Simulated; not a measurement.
# NiS2 monolayer (2H): phonon inputs changed, part 2 of 2

Wanted: the effect of changed and faulty phonon settings on NiS2 monolayer (2H).

DFT PBE, scalar-relativistic, plane waves, PAW; PAW set soft_1.

So far, highest frequency on the path or at a solved wavevector (cm⁻¹): step 3 (phonons on a q mesh) 434.

**5. Test: a typed displacement of 0.0005 Å**

The change under test: a typed displacement of 0.0005 Å. A short step drowns in force noise and a long one picks up anharmonic terms. Against the base run the input also has finite displacements, to which this key belongs, in place of linear response, in a 2×2×1 supercell.

The input, input.yaml:

```yaml
crystal:
  lattice:
    - [3.5343673184, 0.0, 0.0]
    - [-1.7671836592, 3.0608518841, 0.0]
    - [0.0, 0.0, 30.0]
  atoms:
    - { symbol: Ni, position: [0.3333333333, 0.6666666667, 0.3333333333] }
    - { symbol: S, position: [0.6666666667, 0.3333333333, 0.3687150661] }
    - { symbol: S, position: [0.6666666667, 0.3333333333, 0.2979516006] }
  periodic: [true, true, false]
kpoints:
  mp_grid: { grid: [18, 18, 1] }
hamiltonian:
  xc: pbe
  pseudopotentials: { kind: paw, paw: { folder: soft_1 } }
scf:
  occupations: { method: methfessel_paxton, width: 0.2 }
output:
  eigenvalues: true
phonons:
  method: fd
  supercell: [2, 2, 1]
  temperatures: { t_max: 1000, t_step: 50 }
  qpath:
    path:
      - [0.0, 0.0, 0.0]
      - [0.5, 0.0, 0.0]
      - [0.33333333, 0.33333333, 0.0]
      - [0.0, 0.0, 0.0]
    npoints: 10
  amplitude: 0.0005
```

Run with:

```bash
$ dft run input.yaml --threads 8 --pin off --max-ram 16384MiB --backend cpu --events-out ev --progress --plain --runs-dir out
```

Numbers of over 12 decimals in the logs are rounded to 6 here.

The program printed:

```text
[...]
Crystal: 12 atoms, lattice volume = 1298.181 Å³
Basis set: ecut = 420 eV, 25403 PW (Γ), exchange–correlation on 96×96×432 points (8 copies of the dense FFT grid, shifted against one another)
Bands: 76, of which v1, the nominal top of the filled ones, is band 60 counted from 1 (59 counted from 0)
Symmetry: 48 space group operations
k-points: 12 of 81 (time reversal used)
[...]
SCF iter   1: F=—  HF=-30576.094895 eV  |F-HF|=—  |Δ(HF+E_count)|=         —  Δρ=9.90e-9  dr2=8.73e-13  ethr=1.00e-12  ⟨swp⟩=2.4  Hψ=2164  notcnv=0  defer=9
[...]
SCF iter   2: F=-30576.094895 eV  HF=-30576.094895 eV  |F-HF|=3.82e-10  |Δ(HF+E_count)|=  1.46e-10  S|Δr|=    0.00e0  Δρ=1.42e-8  dr2=1.96e-12  ethr=1.00e-12  ⟨swp⟩=17.2  Hψ=5842  notcnv=0
SCF 1 converged in 2 iterations: F = -30576.094895 eV  dr2 = 1.96e-12
[...]
Symmetry: 1 space group operations
k-points: 41 of 81 (time reversal used)
iter 1 solved again at ethr=6.13e-10 eV; its pass at ethr=3.10e-3 eV (dr2=7.36e-7 eV) is discarded
[...]
SCF iter   9: F=-30576.094894 eV  HF=-30576.094894 eV  |F-HF|=2.04e-10  |Δ(HF+E_count)|=  2.18e-10  S|Δr|=    0.00e0  Δρ=2.45e-9  dr2=8.28e-14  ethr=1.00e-12  ⟨swp⟩=5.9  Hψ=18165  notcnv=0
SCF 2 converged in 9 iterations: F = -30576.094894 eV  dr2 = 8.28e-14
[...]
Symmetry: 2 space group operations
k-points: 25 of 81 (time reversal used)
[...]
SCF iter  10: F=-30576.094894 eV  HF=-30576.094894 eV  |F-HF|=9.46e-11  |Δ(HF+E_count)|=  6.18e-11  S|Δr|=    0.00e0  Δρ=8.12e-10  dr2=5.76e-15  ethr=1.00e-12  ⟨swp⟩=6.6  Hψ=8177  notcnv=0
SCF 3 converged in 10 iterations: F = -30576.094894 eV  dr2 = 5.76e-15
[...]
SCF iter  11: F=-30576.094894 eV  HF=-30576.094894 eV  |F-HF|=4.73e-11  |Δ(HF+E_count)|=  9.82e-11  S|Δr|=    0.00e0  Δρ=2.35e-9  dr2=4.31e-14  ethr=1.00e-12  ⟨swp⟩=6.8  Hψ=8465  notcnv=0
SCF 4 converged in 11 iterations: F = -30576.094894 eV  dr2 = 4.31e-14
SCF converged after 2 iterations
[...]
Free energy (F): -30576.094895 eV
[...]
Internal energy: -30576.132649 eV  (E = F + TS)
E sigma→0 (E₀):  -30576.104334 eV
Entropy (-TS):   0.037754 eV (3.146 meV/atom)
Fermi energy:    -3.743582 eV
[...]
--- Forces (eV/Å), atoms counted from 1 ---
  atom   1  Ni    -0.00000000    -0.00000000    -0.00000000
  atom   2  S     -0.00000000    -0.00000000    -0.00009122
  atom   3  S     -0.00000000    -0.00000000     0.00009122
  atom   4  Ni    -0.00000000    -0.00000000    -0.00000000
  atom   5  S     -0.00000000    -0.00000000    -0.00009122
  atom   6  S     -0.00000000    -0.00000000     0.00009122
  atom   7  Ni    -0.00000000    -0.00000000    -0.00000000
  atom   8  S     -0.00000000    -0.00000000    -0.00009122
  atom   9  S     -0.00000000    -0.00000000     0.00009122
  atom  10  Ni    -0.00000000    -0.00000000    -0.00000000
  atom  11  S     -0.00000000    -0.00000000    -0.00009122
  atom  12  S     -0.00000000    -0.00000000     0.00009122
  max |Σ_I F_I| component: 8.32e-16 eV/Å
--- Band table (eV; the first three rows and the last of 12) ---
  k-point 0: bands = [... 56 lower, -5.3547, -3.7700, -3.7700, -3.6285, -3.6285, -3.5647, -3.1669, -3.1669, ... 12 higher]
  k-point 1: bands = [... 56 lower, -5.2947, -3.9188, -3.8335, -3.7828, -3.6100, -3.4819, -3.2254, -3.2254, ... 12 higher]
  k-point 2: bands = [... 56 lower, -5.1929, -4.2387, -4.0878, -4.0068, -3.5588, -3.3666, -3.3666, -3.3484, ... 12 higher]
  k-point 11: bands = [... 56 lower, -5.1050, -4.8242, -4.8242, -4.8242, -3.7298, -3.5101, -3.5101, -3.5101, ... 12 higher]
  ° read free of the cell's end (the report's vacuum.weakly_bound_levels)
--- Phonons: 3 displaced members + reference (amplitude 0.0005 Å, Σ member SCF iterations 30) ---
  symmetry images taken by strict's conditions (phonons.symmetry_images: auto; settled by no image being taken that strict refuses)
  ASR residual: 1.859e-4 → 0.000e0 eV/Å²; symmetrization residual: 6.996e-5 eV/Å²
  largest component of a force at the reference: 9.1e-5 eV/Å
  ASR residual per site (eV/Å²): 1.86e-4 2.99e-5 2.99e-5
  Γ frequencies (cm⁻¹): 0.00 0.00 0.00 116.25 159.43 159.43 165.83 165.83 433.67
[...]
```

Wall time 4.9 min (8 threads of Arm Neoverse N1, shared host); peak memory 5.7 GiB; 32 min of CPU time.

This step gave:

```yaml
atoms_in_the_supercell: 12
sum_rule_residual_before_enforcement: 1.86e-4 eV/Å²
highest_frequency_on_the_path_or_at_a_solved_wavevector: 433.7 cm⁻¹
mean_frequency: 187.9 cm⁻¹
zero_point_energy_per_atom: 34.95 meV
heat_capacity_at_300_k: 22.96 J/(mol atoms K)
vibrational_entropy_at_300_k: 32.31 J/(mol atoms K)
```

Patterns of degenerate modes are one choice out of their space. Modes at Γ, with each element's share of the kinetic energy:

```tsv
mode	frequency (cm⁻¹)	symmetry	Ni %	S %
1	0.0	acoustic	48	52
2	0.0	acoustic	48	52
3	0.0	acoustic	48	52
4	116.2	A2''	52	48
5	159.4	E'	52	48
6	159.4	E'	52	48
7	165.8	E''	0	100
8	165.8	E''	0	100
9	433.7	A1'	0	100
```

With finite displacements and a typed displacement of 0.0005 Å in place of linear response, the modes at Γ move by less than 0.1 cm⁻¹.

**6. Results**

* highest optical mode at the zone centre (no LO-TO term), base: 434 cm⁻¹
* lowest optical zone-centre mode, base: 116 cm⁻¹
* highest optical mode at the zone centre (no LO-TO term), a typed displacement of 0.0005 Å: 434 cm⁻¹
* lowest optical zone-centre mode, a typed displacement of 0.0005 Å: 116 cm⁻¹

In words: With three SCF iterations the run did not converge: too few SCF iterations. With finite displacements and a typed displacement of 0.0005 Å in place of linear response, the modes at Γ move by less than 0.1 cm⁻¹. With no gap, or one that is small against the smearing, the frequencies hang on the k mesh and the smearing, most of all near Kohn anomalies. The phonon runs are without spin polarisation, although Ni often carries a moment. In a sheet or slab the interpolated bending branch near Γ is rough, since the rotational sum rule isn't imposed. A phonon run warned that its eigensolver left some bands unconverged in a pass. The starting cell was built on a prototype and not taken from a measurement. These are harmonic frequencies at zero temperature: anharmonic shifts, linewidths and thermal expansion are left out.

[Logs are printed without paths, hosts, clocks, repeated set-up lines and the standing remarks that a program may print on its own settings, such as how far it seeks lower states.]

[Hosts, paths, dates, database ids (printed as entryN), source tags and the programs' standing remarks are cut or masked in the printed files.]
